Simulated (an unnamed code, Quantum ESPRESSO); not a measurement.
# The work function of Rh(111), 5 layers, one monolayer of Cu on top sites, level by level, part 6 of 8

How much energy does it take to lift an electron out of Rh(111), 5 layers, one monolayer of Cu on top sites, and how far do the settings matter?

Quantum ESPRESSO 7.5; plane-wave DFT, PBE, GBRV ultrasoft pseudopotentials; geometry and cross-check by the unnamed code with PAW datasets.

So far. Step 9 (Self-consistent run: vdW-DF-cx, GBRV ultrasoft): The upper face goes from 4.578 eV (PBE, GBRV) to 4.748 eV, a change of +0.170 eV. Step 10 (Self-consistent run, with startingpot = atomic): The message: “c_bands (1): too many bands are not converged”. The message is a late symptom: the SCF loop had diverged, with an estimated accuracy of 3.84e+04 Ry in its last cycle.

**11. SCF with pw.x**

Level of this step: plane-wave DFT, revPBE, GBRV ultrasoft pseudopotentials made under PBE (Quantum ESPRESSO).

Input file gbrv-revpbe.pre.in:

```
&control
  prefix = 'gbrv-revpbe.pre'
  outdir = './out'
  pseudo_dir = './pseudo'
  calculation = 'scf'
  tprnfor = .true.
/
&system
  ibrav = 0
  nat = 6
  ntyp = 2
  ecutwfc = 40
  ecutrho = 200
  input_dft = 'revpbe'
  occupations = 'smearing'
  smearing = 'mv'
  degauss = 0.02
/
&electrons
  conv_thr = 1e-05
  mixing_beta = 0.4
  electron_maxstep = 120
  mixing_mode = 'local-TF'
/
ATOMIC_SPECIES
  Rh  102.9055  rh_pbe_v1.4.uspp.F.UPF
  Cu  63.5460  cu_pbe_v1.2.uspp.F.UPF
CELL_PARAMETERS angstrom
  2.68700576847903 -0.00000000002887 0.00000000000000
  1.34350288426451 2.32701525560373 0.00000000000000
  0.00000000000000 0.00000000000000 27.77572409170000
ATOMIC_POSITIONS crystal
  Rh  0.666666666667 0.666666666667 -0.203193529414
  Rh  0.000000000000 0.000000000000 -0.124206172814
  Rh  0.333333333333 0.333333333333 -0.045218816214
  Rh  0.666666666667 0.666666666667 0.035115330321
  Rh  0.000000000000 0.000000000000 0.113697901234
  Cu  -0.000000000000 0.000000000000 0.203193529414
K_POINTS automatic
  12 12 1 0 0 0
```

The run is started by

```bash
$ OMP_NUM_THREADS=1 mpirun -n 4 pw.x -nk 4 -in gbrv-revpbe.pre.in > gbrv-revpbe.pre.out
```

Output:

```text
[banner, memory and clock lines left out]
Program PWSCF v.7.5 starts
[citation notice left out]

[...]
Message from routine setup:
[...]
bravais-lattice index     =            0
     lattice parameter (alat)  =       5.0777  a.u.
     unit-cell volume          =    1172.0060 (a.u.)^3
     number of atoms/cell      =            6
     number of atomic types    =            2
     number of electrons       =        94.00
     number of Kohn-Sham states=           56
     kinetic-energy cutoff     =      40.0000  Ry
     charge density cutoff     =     200.0000  Ry
     scf convergence threshold =      1.0E-05
     mixing beta               =       0.4000
     number of iterations used =            8  local-TF  mixing
     Exchange-correlation= REVPBE
                           (   1   4   4   4   0   0   0)

[...]
PseudoPot. # 1 for Rh read from file:
     ./pseudo/rh_pbe_v1.4.uspp.F.UPF
     Pseudo is Ultrasoft + core correction, Zval = 15.0
     Generated by new atomic code, or converted to UPF format
     Using radial grid of  969 points,  7 beta functions with:
                l(1) =   0
                l(2) =   0
                l(3) =   1
                l(4) =   1
                l(5) =   2
                l(6) =   2
                l(7) =   2
     Q(r) pseudized with  8 coefficients,  rinner =    1.200   1.200   1.200
                                                       1.200   1.200

     PseudoPot. # 2 for Cu read from file:
     ./pseudo/cu_pbe_v1.2.uspp.F.UPF
     Pseudo is Ultrasoft + core correction, Zval = 19.0
     Generated by new atomic code, or converted to UPF format
     Using radial grid of  867 points,  6 beta functions with:
                l(1) =   0
                l(2) =   0
                l(3) =   1
                l(4) =   1
                l(5) =   2
                l(6) =   2
     Q(r) pseudized with  8 coefficients,  rinner =    1.150   1.150   1.150
                                                       1.150   1.150

     atomic species   valence    mass     pseudopotential
     Rh               15.00   102.90550     Rh( 1.00)
     Cu               19.00    63.54600     Cu( 1.00)

      6 Sym. Ops. (no inversion) found

[...]
number of k points=    19  Marzari-Vanderbilt smearing, width (Ry)=  0.0200
[...]
Dense  grid:    56109 G-vectors     FFT dimensions: (  24,  24, 240)

     Smooth grid:    39961 G-vectors     FFT dimensions: (  24,  24, 216)

     Initial potential from superposition of free atoms

     starting charge      90.4995, renormalised to      94.0000

     negative rho (up, down):  2.974E-01 0.000E+00
     Starting wfcs are   73 randomized atomic wfcs

     Self-consistent Calculation

     iteration #  1     ecut=    40.00 Ry     beta= 0.40
     Davidson diagonalization with overlap
     ethr =  1.00E-02,  avg # of iterations =  9.9

     negative rho (up, down):  6.080E-01 0.000E+00

     total energy              =   -1236.81987486 Ry
     estimated scf accuracy    <    3041.07994022 Ry

     iteration #  2     ecut=    40.00 Ry     beta= 0.40
[...]
negative rho (up, down):  8.027E-01 0.000E+00

[...]
total energy              =   -1258.90322594 Ry
     estimated scf accuracy    <     324.58000353 Ry

     iteration #  3     ecut=    40.00 Ry     beta= 0.40
[...]
negative rho (up, down):  7.591E-01 0.000E+00

[...]
total energy              =   -1260.60224472 Ry
     estimated scf accuracy    <      30.47972618 Ry

     iteration #  4     ecut=    40.00 Ry     beta= 0.40
[...]
negative rho (up, down):  6.625E-01 0.000E+00

[...]
total energy              =   -1260.65872300 Ry
     estimated scf accuracy    <       5.07264421 Ry

     iteration #  5     ecut=    40.00 Ry     beta= 0.40
[...]
negative rho (up, down):  5.271E-01 0.000E+00

[...]
total energy              =   -1260.70976932 Ry
     estimated scf accuracy    <       2.25172709 Ry

     iteration #  6     ecut=    40.00 Ry     beta= 0.40
[...]
negative rho (up, down):  5.383E-01 0.000E+00

[...]
total energy              =   -1261.05479517 Ry
     estimated scf accuracy    <       3.50172206 Ry

[...]
iteration # 32     ecut=    40.00 Ry     beta= 0.40
[...]
negative rho (up, down):  3.030E-01 0.000E+00

[...]
total energy              =   -1259.86367887 Ry
     estimated scf accuracy    <       0.00008555 Ry

     iteration # 33     ecut=    40.00 Ry     beta= 0.40
[...]
negative rho (up, down):  3.025E-01 0.000E+00

[...]
total energy              =   -1259.86371091 Ry
     estimated scf accuracy    <       0.00005865 Ry

     iteration # 34     ecut=    40.00 Ry     beta= 0.40
[...]
negative rho (up, down):  3.026E-01 0.000E+00

[...]
total energy              =   -1259.86371753 Ry
     estimated scf accuracy    <       0.00002600 Ry

     iteration # 35     ecut=    40.00 Ry     beta= 0.40
[...]
negative rho (up, down):  3.025E-01 0.000E+00

[...]
End of self-consistent calculation

          k = 0.0000 0.0000 0.0000 (  4977 PWs)   bands (ev):

  -104.9016 -62.3318 -62.2640 -62.2640 -39.9897 -39.7975 -39.5177 -39.4313
   -39.4313 -39.4114 -39.4114 -39.3383 -39.3383 -39.2028 -39.0889 -39.0889
   -39.0770 -39.0092 -39.0092  -0.5522   0.1685   0.8823   1.0672   1.3973
     1.8010   3.6255   3.8558   4.0307   4.0307   4.0649   4.1757   4.1757
     4.2302   4.2302   4.5487   4.5487   4.6503   4.6503   4.8260   4.8843
     4.8843   5.3901   5.3901   5.8941   6.0655   6.0655   6.1660   6.1660
     6.6075   6.6075   7.0749   7.1863   7.1863   7.5292   7.5292   7.8874

          k = 0.0000 0.0962 0.0000 (  4925 PWs)   bands (ev):

  -104.9013 -62.3314 -62.2670 -62.2648 -39.9771 -39.7930 -39.5335 -39.4668
   -39.4418 -39.4371 -39.4209 -39.3764 -39.3460 -39.1998 -39.1253 -39.0977
   -39.0746 -39.0454 -39.0181  -0.3100   0.3977   1.1011   1.2731   1.6153
     1.9840   3.5608   3.6852   3.8775   3.9432   4.1375   4.1981   4.2039
     4.3014   4.4098   4.4881   4.5342   4.6996   4.6999   4.8184   4.8446
     4.9502   5.2226   5.3742   5.4398   5.8715   5.8866   6.2111   6.2254
     6.4682   6.6178   6.7074   7.1874   7.1931   7.5439   8.1933   9.1252

[...]
the Fermi energy is     7.0676 ev

!    total energy              =   -1259.86371828 Ry
     estimated scf accuracy    <       0.00000524 Ry
     smearing contrib. (-TS)   =      -0.00050059 Ry
     internal energy E=F+TS    =   -1259.86321768 Ry

     The total energy is F=E-TS. E is the sum of the following terms:
     one-electron contribution =  -11699.82527575 Ry
     hartree contribution      =    5884.65405715 Ry
     xc contribution           =    -188.67271872 Ry
     ewald contribution        =    4743.98071964 Ry

     convergence has been achieved in  35 iterations

     negative rho (up, down):  3.025E-01 0.000E+00

     Forces acting on atoms (cartesian axes, Ry/au):

     atom    1 type  1   force =     0.00000000    0.00000000   -0.00560842
     atom    2 type  1   force =     0.00000000    0.00000000   -0.00721046
     atom    3 type  1   force =     0.00000000    0.00000000    0.00179558
     atom    4 type  1   force =    -0.00000000   -0.00000000   -0.00144460
     atom    5 type  1   force =     0.00000000    0.00000000   -0.00100592
     atom    6 type  2   force =     0.00000000    0.00000000    0.01347382

     Total force =     0.016472     Total SCF correction =     0.024509
     SCF correction compared to forces is large: reduce conv_thr to get better values

[...]
```

This step gave:

| Quantity | Value |
| --- | --- |
| free energy | -17141.3191 eV |
| Fermi energy | 7.068 eV |

**12. SCF with pw.x: revPBE, GBRV ultrasoft**

The run with open boundaries is repeated, now from the density of the periodic run.

gbrv-revpbe.in, as its differences from the input of step 11:

```diff
@@ -1,3 +1,3 @@
 &control
-  prefix = 'gbrv-revpbe.pre'
+  prefix = 'gbrv-revpbe'
   outdir = './out'
@@ -17,5 +17,7 @@
   degauss = 0.02
+  assume_isolated = 'esm'
+  esm_bc = 'bc1'
 /
 &electrons
-  conv_thr = 1e-05
+  conv_thr = 1e-07
   mixing_beta = 0.4
@@ -23,2 +25,3 @@
   mixing_mode = 'local-TF'
+  startingpot = 'file'
 /
```

The run is started by

```bash
$ cp -r out/gbrv-revpbe.pre.save out/gbrv-revpbe.save
$ OMP_NUM_THREADS=1 mpirun -n 4 pw.x -nk 4 -in gbrv-revpbe.in > gbrv-revpbe.out
```

Output:

```text
[banner, memory and clock lines left out]
Program PWSCF v.7.5 starts
[citation notice left out]

[...]
Message from routine setup:
[...]
bravais-lattice index     =            0
     lattice parameter (alat)  =       5.0777  a.u.
     unit-cell volume          =    1172.0060 (a.u.)^3
     number of atoms/cell      =            6
     number of atomic types    =            2
     number of electrons       =        94.00
     number of Kohn-Sham states=           56
     kinetic-energy cutoff     =      40.0000  Ry
     charge density cutoff     =     200.0000  Ry
     scf convergence threshold =      1.0E-07
     mixing beta               =       0.4000
     number of iterations used =            8  local-TF  mixing
     Exchange-correlation= REVPBE
                           (   1   4   4   4   0   0   0)

     Effective Screening Medium Method
     Boundary Conditions: Vacuum-Slab-Vacuum
     total charge in unit cell        =   0.0000
     grid points for fit at edges     =        4

[...]
PseudoPot. # 1 for Rh read from file:
     ./pseudo/rh_pbe_v1.4.uspp.F.UPF
     Pseudo is Ultrasoft + core correction, Zval = 15.0
     Generated by new atomic code, or converted to UPF format
     Using radial grid of  969 points,  7 beta functions with:
                l(1) =   0
                l(2) =   0
                l(3) =   1
                l(4) =   1
                l(5) =   2
                l(6) =   2
                l(7) =   2
     Q(r) pseudized with  8 coefficients,  rinner =    1.200   1.200   1.200
                                                       1.200   1.200

     PseudoPot. # 2 for Cu read from file:
     ./pseudo/cu_pbe_v1.2.uspp.F.UPF
     Pseudo is Ultrasoft + core correction, Zval = 19.0
     Generated by new atomic code, or converted to UPF format
     Using radial grid of  867 points,  6 beta functions with:
                l(1) =   0
                l(2) =   0
                l(3) =   1
                l(4) =   1
                l(5) =   2
                l(6) =   2
     Q(r) pseudized with  8 coefficients,  rinner =    1.150   1.150   1.150
                                                       1.150   1.150

     atomic species   valence    mass     pseudopotential
     Rh               15.00   102.90550     Rh( 1.00)
     Cu               19.00    63.54600     Cu( 1.00)

      6 Sym. Ops. (no inversion) found

[...]
number of k points=    19  Marzari-Vanderbilt smearing, width (Ry)=  0.0200
[...]
Dense  grid:    56109 G-vectors     FFT dimensions: (  24,  24, 240)

     Smooth grid:    39961 G-vectors     FFT dimensions: (  24,  24, 216)

     The initial density is read from file :
     ./out/gbrv-revpbe.save/charge-density

     negative rho (up, down):  3.025E-01 0.000E+00
     Starting wfcs are   73 randomized atomic wfcs

     Self-consistent Calculation

     iteration #  1     ecut=    40.00 Ry     beta= 0.40
     Davidson diagonalization with overlap
     c_bands:  4 eigenvalues not converged
     c_bands:  1 eigenvalues not converged
     c_bands:  1 eigenvalues not converged
     c_bands:  1 eigenvalues not converged
     ethr =  1.00E-05,  avg # of iterations = 35.8

     negative rho (up, down):  3.025E-01 0.000E+00

     total energy              =   -1259.85161435 Ry
     estimated scf accuracy    <       0.97369191 Ry

     iteration #  2     ecut=    40.00 Ry     beta= 0.40
[...]
negative rho (up, down):  3.026E-01 0.000E+00

[...]
total energy              =   -1259.85873045 Ry
     estimated scf accuracy    <       0.69092356 Ry

     iteration #  3     ecut=    40.00 Ry     beta= 0.40
[...]
negative rho (up, down):  3.027E-01 0.000E+00

[...]
total energy              =   -1259.86307525 Ry
     estimated scf accuracy    <       0.01998349 Ry

     iteration #  4     ecut=    40.00 Ry     beta= 0.40
[...]
negative rho (up, down):  3.026E-01 0.000E+00

[...]
total energy              =   -1259.86341149 Ry
     estimated scf accuracy    <       0.00066930 Ry

     iteration #  5     ecut=    40.00 Ry     beta= 0.40
[...]
c_bands:  1 eigenvalues not converged
[...]
negative rho (up, down):  3.026E-01 0.000E+00

[...]
total energy              =   -1259.86361400 Ry
     estimated scf accuracy    <       0.00122572 Ry

     iteration #  6     ecut=    40.00 Ry     beta= 0.40
[...]
negative rho (up, down):  3.025E-01 0.000E+00

[...]
total energy              =   -1259.86364192 Ry
     estimated scf accuracy    <       0.00178134 Ry

[...]
iteration # 14     ecut=    40.00 Ry     beta= 0.40
[...]
negative rho (up, down):  3.025E-01 0.000E+00

[...]
total energy              =   -1259.86372124 Ry
     estimated scf accuracy    <       0.00000187 Ry

     iteration # 15     ecut=    40.00 Ry     beta= 0.40
[...]
negative rho (up, down):  3.025E-01 0.000E+00

[...]
total energy              =   -1259.86372021 Ry
     estimated scf accuracy    <       0.00000155 Ry

     iteration # 16     ecut=    40.00 Ry     beta= 0.40
[...]
negative rho (up, down):  3.025E-01 0.000E+00

[...]
total energy              =   -1259.86371848 Ry
     estimated scf accuracy    <       0.00000053 Ry

     iteration # 17     ecut=    40.00 Ry     beta= 0.40
[...]
negative rho (up, down):  3.025E-01 0.000E+00

[...]
End of self-consistent calculation

          k = 0.0000 0.0000 0.0000 (  4977 PWs)   bands (ev):

  -116.6867 -74.1142 -74.0503 -74.0503 -51.7750 -51.5829 -51.3029 -51.2166
   -51.2166 -51.1966 -51.1966 -51.1235 -51.1235 -50.9877 -50.8733 -50.8733
   -50.8614 -50.7936 -50.7936 -12.3376 -11.6162 -10.9026 -10.7181 -10.3875
    -9.9839  -8.1587  -7.9295  -7.7547  -7.7547  -7.7197  -7.6096  -7.6096
    -7.5550  -7.5550  -7.2358  -7.2358  -7.1343  -7.1343  -6.9582  -6.9018
    -6.9018  -6.3940  -6.3940  -5.8922  -5.7198  -5.7198  -5.6191  -5.6191
    -5.1773  -5.1773  -4.7135  -4.5985  -4.5985  -4.2559  -4.2559  -3.8913

          k = 0.0000 0.0962 0.0000 (  4925 PWs)   bands (ev):

  -116.6864 -74.1139 -74.0533 -74.0510 -51.7624 -51.5784 -51.3188 -51.2522
   -51.2272 -51.2224 -51.2061 -51.1616 -51.1312 -50.9847 -50.9097 -50.8821
   -50.8590 -50.8298 -50.8025 -12.0953 -11.3870 -10.6837 -10.5122 -10.1695
    -9.8009  -8.2238  -8.0999  -7.9078  -7.8417  -7.6476  -7.5871  -7.5814
    -7.4839  -7.3755  -7.2964  -7.2504  -7.0850  -7.0845  -6.9662  -6.9415
    -6.8358  -6.5624  -6.4098  -6.3451  -5.9137  -5.8986  -5.5740  -5.5595
    -5.3149  -5.1670  -5.0799  -4.5984  -4.5917  -4.2412  -3.5911  -2.6562

[...]
the Fermi energy is    -4.7173 ev

!    total energy              =   -1259.86369424 Ry
     estimated scf accuracy    <       0.00000008 Ry
     smearing contrib. (-TS)   =      -0.00050106 Ry
     internal energy E=F+TS    =   -1259.86319319 Ry

     The total energy is F=E-TS. E is the sum of the following terms:
     one-electron contribution =   42299.85171120 Ry
     hartree contribution      =  -21155.86559199 Ry
     xc contribution           =    -188.67238137 Ry
     ewald contribution        =  -22215.17693103 Ry

     convergence has been achieved in  17 iterations

     negative rho (up, down):  3.025E-01 0.000E+00

     Forces acting on atoms (cartesian axes, Ry/au):

     atom    1 type  1   force =    -0.00000000   -0.00000000   -0.00335623
     atom    2 type  1   force =     0.00000000    0.00000000   -0.00494823
     atom    3 type  1   force =     0.00000000    0.00000000    0.00345157
     atom    4 type  1   force =     0.00000000    0.00000000    0.00001089
     atom    5 type  1   force =     0.00000000    0.00000000    0.00050901
     atom    6 type  2   force =     0.00000000    0.00000000    0.00430474

     Total force =     0.008152     Total SCF correction =     0.002923
     SCF correction compared to forces is large: reduce conv_thr to get better values

[...]
```

Numbers from this step:

* free energy: -17141.3188 eV
* Fermi energy: -4.717 eV
* vacuum line at the lower end of the cell, over the Fermi level: 4.993 eV
* vacuum line at the upper end of the cell, over the Fermi level: 4.442 eV

The potential energy, planar mean oscillates, so the rows of the table below give means over windows of 2.2 Å about each position, cut where the curve ends. Its maxima inside the range that stand out by 2 % of the span (Å: eV): -4.5: -0.738, -2.3: -0.932, -0.1: -0.561, 2.1: -0.853, 4.5: 2.04. Its minima: -5.7: -19.0, -3.5: -19.2, -1.3: -19.2, 0.9: -19.1, 3.1: -19.0, 5.7: -21.4.

Electrostatic potential energy of an electron; zero at the Fermi level. Table of potential energy, planar mean by z; means over each step:

```
 z (Å)  potential energy, planar mean (eV)
-12.79                                4.99
-10.59                                4.99
 -8.39                                4.86
 -6.19                               -7.74
 -3.99                               -9.96
 -1.79                               -10.0
  0.41                               -9.80
  2.61                               -9.92
  4.81                               -6.73
  7.01                               0.784
  9.21                                4.43
 11.41                                4.44
 13.61                                4.44
```

The upper face goes from 4.578 eV (PBE, GBRV) to 4.442 eV, a change of -0.136 eV.

(Part 6 of 8 ends here.)

[Logs are printed without paths, hosts, clocks, repeated set-up lines and the standing remarks that a program may print on its own settings, such as how far it seeks lower states.]

[Hosts, paths, dates, database ids (printed as entryN), source tags and the programs' standing remarks are cut or masked in the printed files.]

[Maps of the electrostatic potential energy from the unnamed code leave out the sawtooth potential of an applied field or a dipole correction, so their vacuum need not be flat; planar profiles and work functions include it.]
